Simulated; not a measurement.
Computed results, one entry a study.

## Ta wire along [110], 23 atoms a period: bands along the axis

The cell holds 23 atoms: 23 Ta. Its edges and angles: a = 16.760 Å, b = 16.190 Å, c = 4.532 Å, α = 90.0°, β = 90.0°, γ = 90.0°. Vacuum lies along a and b. The structure's axis is c.

```
method                                                      : DFT PBE, plane waves, PAW; relaxation of a wire's period; PAW set soft_1 (and 1 further level or step)
program                                                     : unnamed code
settings of one run                                         : cutoff 420 eV, 1×1×18 k-mesh, Fermi-Dirac occupations, smearing width 0.05 eV, PAW set soft 1
cost                                                        : 2 runs, 12 min in all on 4 threads of Arm Neoverse V2, shared host (the runs of this entry)
notes                                                       : Values taken over the cell’s volume include its vacuum. Spin-orbit coupling is left out. Spin-orbit coupling is left out, which matters for the bands of heavy atoms.
cell length, PBE                                            : 4.532 Å
ballistic conductance by band crossings, a lower bound, PBE : 6 G₀
```

Under PBE the cell's length is 4.53 Å, and the bands cross the Fermi level 6 times between Γ and Z, which gives a perfect wire at least 6 G₀ (opposite crossings within one step of the path cancel in such a count). No spin was allowed, though thin wires with open d shells can turn magnetic.

## The perfect Mo wire along [100], 4 atoms a period

The cell holds 4 atoms: 4 Mo. Cell: a = 9.960 Å, b = 9.960 Å, c = 3.060 Å, α = 90.0°, β = 90.0°, γ = 90.0°. Vacuum lies along a and b. The structure's axis is c.

```
method                                                      : DFT PBE, plane waves, PAW; relaxation of a wire's period; PAW set soft_1 (and 1 further level or step)
program                                                     : unnamed code
settings of one run                                         : cutoff 420 eV, 1×1×26 k-mesh, Fermi-Dirac occupations, smearing width 0.05 eV, PAW set soft 1
cost                                                        : 2 runs, 25 s in all on 4 threads of Arm Neoverse V2, shared host (the runs of this entry)
notes                                                       : Values taken over the cell’s volume include its vacuum.
cell length, PBE                                            : 3.060 Å
ballistic conductance by band crossings, a lower bound, PBE : 3 G₀
```

Under PBE the cell's length is 3.06 Å, and the bands cross the Fermi level 3 times between Γ and Z, which gives a perfect wire at least 3 G₀ (opposite crossings within one step of the path cancel in such a count). No spin was allowed, though thin wires with open d shells can turn magnetic.

[Logs are printed without paths, hosts, clocks, repeated set-up lines and the standing remarks that a program may print on its own settings, such as how far it seeks lower states.]

[Hosts, paths, dates, database ids (printed as entryN), source tags and the programs' standing remarks are cut or masked in the printed files.]
